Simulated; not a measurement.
## A breaking trace: O2, between Co (111) faces with pyramids

Aim: conductance and force as the electrodes are drawn apart.

Method: DFT PBE, plane waves, PAW; relaxation of a junction, electrodes held but for their tips, in the first sound run; inputs show where later runs differ.

### Step 1. Set-up

The cell holds 64 atoms: 62 Co and 2 O. Its edges and angles: a = 7.467 Å, b = 7.467 Å, c = 23.146 Å, α = 90.0°, β = 90.0°, γ = 60.0°. Electrodes: Co (111) 3x3 face with a four-atom pyramid; the apex atoms were set 5.140 Å apart. Regions: lower lead, 31 atoms (31 Co); bridge, 2 atoms (2 O); upper lead, 31 atoms (31 Co). The structure is stacked along c, and the current runs across the ab planes.

### Step 2. Relaxation of the scattering region, displacement 0 Å

The bridge and the electrodes' tips relax, while 54 atoms stay at the lead's spacing, so that the ends still repeat as a lead.

Input file input.yaml:

```yaml
crystal:
  lattice:
    - [7.4670476093, 0.0, 0.0]
    - [3.7335238047, 6.4666529209, 0.0]
    - [0.0, 0.0, 23.1459383153]
  atoms:
    - { symbol: Co, position: [0.722222222, 0.722222222, 0.0], spin: 1.6 }
    - { symbol: Co, position: [0.722222222, 0.055555556, 0.0], spin: 1.6 }
    - { symbol: Co, position: [0.722222222, 0.388888889, 0.0], spin: 1.6 }
    - { symbol: Co, position: [0.055555556, 0.722222222, 0.0], spin: 1.6 }
    - { symbol: Co, position: [0.055555556, 0.055555556, 0.0], spin: 1.6 }
    - { symbol: Co, position: [0.055555556, 0.388888889, 0.0], spin: 1.6 }
    - { symbol: Co, position: [0.388888889, 0.722222222, 0.0], spin: 1.6 }
    - { symbol: Co, position: [0.388888889, 0.055555556, 0.0], spin: 1.6 }
    - { symbol: Co, position: [0.388888889, 0.388888889, 0.0], spin: 1.6 }
    - { symbol: Co, position: [0.833333333, 0.833333333, 0.087802573], spin: 1.6 }
    - { symbol: Co, position: [0.833333333, 0.166666667, 0.087802573], spin: 1.6 }
    - { symbol: Co, position: [0.833333333, 0.5, 0.087802573], spin: 1.6 }
    - { symbol: Co, position: [0.166666667, 0.833333333, 0.087802573], spin: 1.6 }
    - { symbol: Co, position: [0.166666667, 0.166666667, 0.087802573], spin: 1.6 }
    - { symbol: Co, position: [0.166666667, 0.5, 0.087802573], spin: 1.6 }
    - { symbol: Co, position: [0.5, 0.833333333, 0.087802573], spin: 1.6 }
    - { symbol: Co, position: [0.5, 0.166666667, 0.087802573], spin: 1.6 }
    - { symbol: Co, position: [0.5, 0.5, 0.087802573], spin: 1.6 }
    - { symbol: Co, position: [0.944444444, 0.944444444, 0.175605147], spin: 1.6 }
    - { symbol: Co, position: [0.944444444, 0.277777778, 0.175605147], spin: 1.6 }
    - { symbol: Co, position: [0.944444444, 0.611111111, 0.175605147], spin: 1.6 }
    - { symbol: Co, position: [0.277777778, 0.944444444, 0.175605147], spin: 1.6 }
    - { symbol: Co, position: [0.277777778, 0.277777778, 0.175605147], spin: 1.6 }
    - { symbol: Co, position: [0.277777778, 0.611111111, 0.175605147], spin: 1.6 }
    - { symbol: Co, position: [0.611111111, 0.944444444, 0.175605147], spin: 1.6 }
    - { symbol: Co, position: [0.611111111, 0.277777778, 0.175605147], spin: 1.6 }
    - { symbol: Co, position: [0.611111111, 0.611111111, 0.175605147], spin: 1.6 }
    - { symbol: Co, position: [0.388888889, 0.388888889, 0.26340772], spin: 1.6 }
    - { symbol: Co, position: [0.722222222, 0.388888889, 0.26340772], spin: 1.6 }
    - { symbol: Co, position: [0.388888889, 0.722222222, 0.26340772], spin: 1.6 }
    - { symbol: Co, position: [0.5, 0.5, 0.345064113], spin: 1.6 }
    - { symbol: O, position: [0.533480435, 0.5, 0.428016032], spin: 0.4 }
    - { symbol: O, position: [0.466519565, 0.5, 0.484181394], spin: 0.4 }
    - { symbol: Co, position: [0.5, 0.5, 0.567133313], spin: 1.6 }
    - { symbol: Co, position: [0.611111111, 0.611111111, 0.648789706], spin: 1.6 }
    - { symbol: Co, position: [0.277777778, 0.611111111, 0.648789706], spin: 1.6 }
    - { symbol: Co, position: [0.611111111, 0.277777778, 0.648789706], spin: 1.6 }
    - { symbol: Co, position: [0.388888889, 0.388888889, 0.73659228], spin: 1.6 }
    - { symbol: Co, position: [0.388888889, 0.722222222, 0.73659228], spin: 1.6 }
    - { symbol: Co, position: [0.388888889, 0.055555556, 0.73659228], spin: 1.6 }
    - { symbol: Co, position: [0.722222222, 0.388888889, 0.73659228], spin: 1.6 }
    - { symbol: Co, position: [0.722222222, 0.722222222, 0.73659228], spin: 1.6 }
    - { symbol: Co, position: [0.722222222, 0.055555556, 0.73659228], spin: 1.6 }
    - { symbol: Co, position: [0.055555556, 0.388888889, 0.73659228], spin: 1.6 }
    - { symbol: Co, position: [0.055555556, 0.722222222, 0.73659228], spin: 1.6 }
    - { symbol: Co, position: [0.055555556, 0.055555556, 0.73659228], spin: 1.6 }
    - { symbol: Co, position: [0.5, 0.5, 0.824394853], spin: 1.6 }
    - { symbol: Co, position: [0.5, 0.833333333, 0.824394853], spin: 1.6 }
    - { symbol: Co, position: [0.5, 0.166666667, 0.824394853], spin: 1.6 }
    - { symbol: Co, position: [0.833333333, 0.5, 0.824394853], spin: 1.6 }
    - { symbol: Co, position: [0.833333333, 0.833333333, 0.824394853], spin: 1.6 }
    - { symbol: Co, position: [0.833333333, 0.166666667, 0.824394853], spin: 1.6 }
    - { symbol: Co, position: [0.166666667, 0.5, 0.824394853], spin: 1.6 }
    - { symbol: Co, position: [0.166666667, 0.833333333, 0.824394853], spin: 1.6 }
    - { symbol: Co, position: [0.166666667, 0.166666667, 0.824394853], spin: 1.6 }
    - { symbol: Co, position: [0.611111111, 0.611111111, 0.912197427], spin: 1.6 }
    - { symbol: Co, position: [0.611111111, 0.944444444, 0.912197427], spin: 1.6 }
    - { symbol: Co, position: [0.611111111, 0.277777778, 0.912197427], spin: 1.6 }
    - { symbol: Co, position: [0.944444444, 0.611111111, 0.912197427], spin: 1.6 }
    - { symbol: Co, position: [0.944444444, 0.944444444, 0.912197427], spin: 1.6 }
    - { symbol: Co, position: [0.944444444, 0.277777778, 0.912197427], spin: 1.6 }
    - { symbol: Co, position: [0.277777778, 0.611111111, 0.912197427], spin: 1.6 }
    - { symbol: Co, position: [0.277777778, 0.944444444, 0.912197427], spin: 1.6 }
    - { symbol: Co, position: [0.277777778, 0.277777778, 0.912197427], spin: 1.6 }
magnetization:
  spin_polarized: true
kpoints:
  mp_grid: { grid: [2, 2, 1] }
scf:
  occupations: { method: fermi_dirac, width: 0.1 }
hamiltonian:
  xc: pbe
relax:
  constraints:
    - { sites: [0, 1, 2, 3, 4, 5, 6, 7, 8, 9, 10, 11, 12, 13, 14, 15, 16, 17, 18, 19, 20, 21, 22, 23, 24, 25, 26, 37, 38, 39, 40, 41, 42, 43, 44, 45, 46, 47, 48, 49, 50, 51, 52, 53, 54, 55, 56, 57, 58, 59, 60, 61, 62, 63] }
  f_tol: 0.05
  max_steps: 45
```

Command:

```sh
> dft run input.yaml --threads 16 --pin off --max-ram 61440MiB --backend cuda --events-out ev --progress --plain --runs-dir out
```

Numbers of over 12 decimals in the logs are rounded to 6 here.

Output:

```text
Engine: dft, aarch64-unknown-linux-gnu
Pseudopotentials: kind: paw
Pseudopotential: Co, paw, valence charge 17, recommended cutoff 420 eV (normal), Co.paw
Pseudopotential: O, paw, valence charge 6, recommended cutoff 420 eV (normal), O.paw
Functional definition: PBE
  parameter kappa = 0.804
  parameter beta = 0.066725
  exchange = pbe_x(kappa = kappa, mu = beta*pi^2/3)
  correlation = pbe_c(beta = beta)
[...]
Crystal: 64 atoms, lattice volume = 1117.643 Å³
Basis set: ecut = 420 eV, 21845 PW (Γ), exchange–correlation on 100×100×320 points (8 copies of the dense FFT grid, shifted against one another)
Bands: 700, of which v1, the nominal top of the filled ones, is band 533 counted from 1 (532 counted from 0)
Symmetry: 2 space group operations
Space group: P-1 (ITA 2), of the structure as read, at distance tolerance 1.0e-4 Å
Magnetic group: BNS 2.4 (UNI 4), of the structure as read, at distance tolerance 1.0e-4 Å
k-points: 4
Non-local potential: Co, projectors of the file, l = 0: 3, l = 1: 2, l = 2: 3, l = 3: 1
Non-local potential: O, projectors of the file, l = 0: 2, l = 1: 2, l = 2: 1
PAW form: soft (Blöchl's): semilocal exchange-correlation on the pseudo side does not see the compensation charge
PAW one-centre angular grid: Co, 590 points (default); XC on 64 Gauss nodes
PAW one-centre angular grid: O, 110 points (default); XC on 64 Gauss nodes
Initial density: superposition of atomic densities (chi_scale 0.1, normalization cell, long waves of neutral atoms (reshape's long-wave potential 5.52 eV rms, cloud 1.92 Å wide))
Starting moments: Σ|m| = 100 μB on 64 of 64 sites
Initial wavefunctions: pseudopotential atomic-orbital guess
[...]
Functional: x = pbe(κ = 0.804, μ = 0.219515), c = pbe(β = 0.066725)
SCF iter   1: F=—  HF=-318920.284796 eV  |F-HF|=—  |Δ(HF+E_count)|=         —  Δρ=7.32e-2 (↑4.64e-2 ↓7.32e-2)  dr2=1.16e3  dr2_m=1.27e1  M=99.794 μB ∫|m|=103.216 μB  β_m=0.30  ethr=3.10e-3  ⟨swp⟩=7.9  Hψ=24313  notcnv=0  defer=328
Mixer restart at iter 1: flushing history
preconditioner: auto → none  [metal: Δε(μ)=0.006 eV  Ē_g=7.280 eV  σ=0.100 eV  W_gap=0.02  n_scr=384 (ndim 8)  ℏωp=26.5 eV  f_vac=0.314  D(μ)=86.06/eV (n_scr^D=980)  sad-step TF]
SCF iter   2: F=—  HF=-318926.268670 eV  |F-HF|=—  |Δ(HF+E_count)|=    5.98e0  Δρ=4.62e-2 (↑4.06e-2 ↓4.62e-2)  dr2=8.71e2  dr2_m=1.10e1  M=100.956 μB ∫|m|=105.400 μB  β_m=0.26  ethr=3.10e-3  ⟨swp⟩=4.0  Hψ=12375  notcnv=0  defer=645
[...]
SCF iter  29: F=-318933.358074 eV  HF=-318933.358101 eV  |F-HF|=2.68e-5  |Δ(HF+E_count)|=   4.66e-7  Δρ=2.80e-5 (↑1.32e-5 ↓2.80e-5)  dr2=2.95e-5  dr2_m=1.85e-6  M=106.349 μB ∫|m|=115.972 μB  ethr=2.21e-9  ⟨swp⟩=1.0  Hψ=11294  notcnv=0
SCF 1 converged in 29 iterations: F = -318933.358074 eV  dr2 = 2.95e-5
  greatest PAW one-centre occupation: 1.002 electrons in one spin orbital (limit 2), on the Co atom at site 35 (counted from 0), in its partial waves of l = 1
relax step   1: F+E_penalty+E_count = -318933.35807409 eV  Δ(F+E_penalty+E_count) = +0.000e0 eV  max|allowed force component| = 9.221e-1 eV/Å  Δτ_max = 0.0000 Å  (29 SCF iters, dr2 threshold 6.25e-5 eV, accepted)
[...]
Starting moments: Σ|m| = 100 μB on 64 of 64 sites; this step starts from the density that it was given
[...]
iter 1 solved again at ethr=1.34e-5 eV; its pass at ethr=3.10e-3 eV (dr2=1.42e-1 eV) is discarded
SCF iter   1: F=—  HF=-318933.560279 eV  |F-HF|=—  |Δ(HF+E_count)|=         —  Δρ=4.71e-3 (↑4.71e-3 ↓4.45e-3)  dr2=1.31e-1  dr2_m=1.67e-1  M=106.314 μB ∫|m|=115.900 μB  β_m=0.65  ethr=1.34e-5  ⟨swp⟩=2.9  Hψ=19813  notcnv=0  defer=678
preconditioner: auto → none  [metal: Δε(μ)=0.004 eV  Ē_g=7.190 eV  σ=0.100 eV  W_gap=0.01  n_scr=108 (ndim 8)  ℏωp=26.5 eV  f_vac=0.329  D(μ)=68.20/eV (n_scr^D=648)]
SCF iter   2: F=—  HF=-318933.704810 eV  |F-HF|=—  |Δ(HF+E_count)|=   1.45e-1  Δρ=3.80e-3 (↑2.58e-3 ↓3.80e-3)  dr2=3.33e0  dr2_m=4.92e-2  M=106.565 μB ∫|m|=116.189 μB  β_m=0.30  ethr=1.23e-5  ⟨swp⟩=3.0  Hψ=10970  notcnv=0  defer=678  recentre
[...]
SCF 2 converged in 16 iterations: F = -318933.614481 eV  dr2 = 4.27e-5
[...]
SCF 3 converged in 33 iterations: F = -318933.792708 eV  dr2 = 6.92e-6
[...]
SCF 4 converged in 18 iterations: F = -318933.835655 eV  dr2 = 3.16e-5
[...]
SCF 5 converged in 27 iterations: F = -318933.851368 eV  dr2 = 6.29e-7
[...]
SCF 6 converged in 15 iterations: F = -318933.854302 eV  dr2 = 2.42e-6
[...]
SCF 7 converged in 27 iterations: F = -318933.855319 eV  dr2 = 3.89e-8
[...]
SCF 8 converged in 20 iterations: F = -318933.855520 eV  dr2 = 6.57e-8
[...]
SCF converged after 20 iterations
[...]
- { symbol: Co, position: [0.722222, 0.388889, -2.1874998752495487e-10] }
    - { symbol: Co, position: [0.055556, 0.722222222, -2.1874998752495487e-10] }
    - { symbol: Co, position: [0.055556, 0.055555556, -2.1874998752495487e-10] }
    - { symbol: Co, position: [0.055556, 0.388889, -2.1874998752495487e-10] }
    - { symbol: Co, position: [0.388888889, 0.722222222, -2.1874998752495487e-10] }
    - { symbol: Co, position: [0.388888889, 0.055555556, -2.1874998752495487e-10] }
    - { symbol: Co, position: [0.388889, 0.388889, -2.1874998752495487e-10] }
    - { symbol: Co, position: [0.833333, 0.833333, 0.087803] }
    - { symbol: Co, position: [0.833333, 0.166666667, 0.087803] }
    - { symbol: Co, position: [0.833333, 0.5, 0.087803] }
    - { symbol: Co, position: [0.166667, 0.833333, 0.087803] }
    - { symbol: Co, position: [0.166666667, 0.166666667, 0.087803] }
    - { symbol: Co, position: [0.166667, 0.5, 0.087803] }
    - { symbol: Co, position: [0.500000, 0.833333, 0.087803] }
    - { symbol: Co, position: [0.5, 0.166666667, 0.087803] }
    - { symbol: Co, position: [0.5, 0.5, 0.087803] }
    - { symbol: Co, position: [0.944444444, 0.944444444, 0.175605] }
    - { symbol: Co, position: [0.944444, 0.277777778, 0.175605] }
    - { symbol: Co, position: [0.944444, 0.611111111, 0.175605] }
    - { symbol: Co, position: [0.277778, 0.944444444, 0.175605] }
    - { symbol: Co, position: [0.277778, 0.277777778, 0.175605] }
    - { symbol: Co, position: [0.277778, 0.611111111, 0.175605] }
    - { symbol: Co, position: [0.611111, 0.944444444, 0.175605] }
    - { symbol: Co, position: [0.611111111, 0.277777778, 0.175605] }
    - { symbol: Co, position: [0.611111111, 0.611111111, 0.175605] }
    - { symbol: Co, position: [0.395713, 0.395743, 0.261154] }
    - { symbol: Co, position: [0.710042, 0.394590, 0.259879] }
    - { symbol: Co, position: [0.394588, 0.710058, 0.259889] }
    - { symbol: Co, position: [0.494498, 0.494590, 0.350854] }
    - { symbol: O, position: [0.525647, 0.525815, 0.429182] }
    - { symbol: O, position: [0.474353, 0.474185, 0.483015] }
    - { symbol: Co, position: [0.505502, 0.505410, 0.561343] }
    - { symbol: Co, position: [0.604287, 0.604257, 0.651044] }
    - { symbol: Co, position: [0.289958, 0.605410, 0.652318] }
    - { symbol: Co, position: [0.605412, 0.289942, 0.652309] }
    - { symbol: Co, position: [0.388889, 0.388889, 0.736592] }
    - { symbol: Co, position: [0.388888889, 0.722222222, 0.736592] }
    - { symbol: Co, position: [0.388888889, 0.055555556, 0.736592] }
    - { symbol: Co, position: [0.722222, 0.388889, 0.736592] }
    - { symbol: Co, position: [0.722222, 0.722222222, 0.736592] }
    - { symbol: Co, position: [0.722222, 0.055555556, 0.736592] }
    - { symbol: Co, position: [0.055556, 0.388889, 0.736592] }
[...]
- { symbol: Co, position: [0.166667, 0.5, 0.824395] }
    - { symbol: Co, position: [0.166667, 0.833333, 0.824395] }
    - { symbol: Co, position: [0.166666667, 0.166666667, 0.824395] }
    - { symbol: Co, position: [0.611111111, 0.611111111, 0.912197] }
    - { symbol: Co, position: [0.611111, 0.944444444, 0.912197] }
    - { symbol: Co, position: [0.611111111, 0.277777778, 0.912197] }
    - { symbol: Co, position: [0.944444, 0.611111111, 0.912197] }
    - { symbol: Co, position: [0.944444444, 0.944444444, 0.912197] }
    - { symbol: Co, position: [0.944444, 0.277777778, 0.912197] }
    - { symbol: Co, position: [0.277778, 0.611111111, 0.912197] }
    - { symbol: Co, position: [0.277778, 0.944444444, 0.912197] }
    - { symbol: Co, position: [0.277778, 0.277777778, 0.912197] }
```

Run time: 71 s. Hardware: 1 × NVIDIA GB200 with 16 threads of Arm Neoverse V2, shared host; peak memory 2.3 GiB.

Step by step:

| step | energy less that of the first step (eV) | largest force component (eV/Å) |
| --- | --- | --- |
| 1 | 0.0000 | 0.9221 |
| 2 | -0.2564 | 0.7950 |
| 3 | -0.4346 | 0.4926 |
| 4 | -0.4776 | 0.1592 |
| 5 | -0.4933 | 0.1575 |
| 6 | -0.4962 | 0.0674 |
| 7 | -0.4972 | 0.0536 |
| 8 | -0.4974 | 0.0054 |

Forces are held to the 2 operations that the run works with; a distortion that breaks them can't arise in this run.

The atoms that moved most (Å):

| atom | dx | dy | dz | length |
| --- | --- | --- | --- | --- |
| O32 | 0.038 | 0.167 | 0.027 | 0.173 |
| O33 | -0.038 | -0.167 | -0.027 | 0.173 |
| Co31 | -0.061 | -0.035 | 0.134 | 0.151 |
| Co34 | 0.061 | 0.035 | -0.134 | 0.151 |
| Co36 | 0.070 | -0.037 | 0.082 | 0.114 |
| Co29 | -0.070 | 0.037 | -0.082 | 0.114 |
| Co37 | 0.003 | 0.079 | 0.081 | 0.113 |
| Co30 | -0.003 | -0.079 | -0.081 | 0.113 |

Numbers from this step:

```
energy at zero smearing : -318932.7355 eV
total moment            : 106.4 μB
absolute moment         : 115.9 μB
```

Site moment by element, in μB:

| element | atoms | mean | spread (r.m.s.) | least | largest |
| --- | --- | --- | --- | --- | --- |
| Co | 62 | 1.76 | 0.09 | 1.70 | 1.99 |
| O | 2 | 0.16 | 0.00 | 0.16 | 0.16 |

The atoms farthest from the mean of their element:

| atom | x, y, z (Å) | site moment (μB) |
| --- | --- | --- |
| Co37 | 5.60, 1.87, 15.10 | 1.99 |
| Co30 | 5.60, 4.59, 6.02 | 1.99 |
| Co29 | 6.78, 2.55, 6.02 | 1.99 |
| Co36 | 4.43, 3.91, 15.10 | 1.99 |
| Co28 | 4.43, 2.56, 6.04 | 1.97 |
| Co35 | 6.77, 3.91, 15.07 | 1.97 |
| Co34 | 5.66, 3.27, 12.99 | 1.86 |
| Co31 | 5.54, 3.20, 8.12 | 1.86 |

The largest force component on a free atom ends at 0.005 eV/Å, under the limit of 0.05. The apex atoms end 4.87 Å apart, and their nearest bridge atoms lie at 1.86 Å (Co–O) and 1.86 Å (Co–O).

(Part 1 of 4 ends here.)

[Logs are printed without paths, hosts, clocks, repeated set-up lines and the standing remarks that a program may print on its own settings, such as how far it seeks lower states.]

[Hosts, paths, dates, database ids (printed as entryN), source tags and the programs' standing remarks are cut or masked in the printed files.]
